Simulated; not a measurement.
Rows from a G0W0 calculation on GeH/GeH/GeH (chair multilayer) (G0W0 on PBE, plane waves, PAW; PAW set soft_1; 3×3×1 mesh, 571 empty bands, screening to 50 eV, PAW set soft_1 files), in eV. Spin-orbit coupling is left out.

| row | k | band | start | Σx | Σc at the solution | Vxc |
| --- | --- | --- | --- | --- | --- | --- |
| A | Γ | v1 | -4.807 | -15.940 | 1.882 | -13.951 |
| B | Γ | c3 | -3.575 | -9.354 | -3.777 | -13.518 |
| C | Γ | c1 | -3.925 | -10.239 | -3.726 | -14.494 |
| D | Γ | v3 | -4.836 | -15.898 | 1.894 | -13.887 |
| E | Γ | c4 | -0.926 | -3.256 | -2.751 | -6.114 |
| F | Γ | c2 | -3.670 | -9.882 | -3.772 | -14.145 |

Q: Work out each quasiparticle level and how far it moved.

The quasiparticle equation reads E = start + Σx + Σc(E) − Vxc.

| row | E (eV) | shift (eV) |
| --- | --- | --- |
| A | -4.913 | −0.107 |
| B | -3.188 | +0.387 |
| C | -3.396 | +0.529 |
| D | -4.953 | −0.117 |
| E | -0.819 | +0.107 |
| F | -3.178 | +0.491 |

Limits: not at the basis limit; coarse mesh for a sheet; no spin-orbit coupling.

Cost of the run (G0W0, PBE, GeH, 12 atoms, k-mesh 3×3×1, cutoff 420 eV, 571 empty bands, screening cutoff 50 eV, contour deformation): 35 s of wall time on 4 threads of AMD EPYC 9R45 (Zen 5), shared host.

[Runs of the session that timed out or met a known fault of the program may be left out.]

[Cells called generated may have been cut or substituted from an entry of the Crystallography Open Database or the Materials Project.]

[Hosts, paths, dates, database ids (printed as entryN), source tags and the programs' standing remarks are cut or masked in the printed files.]
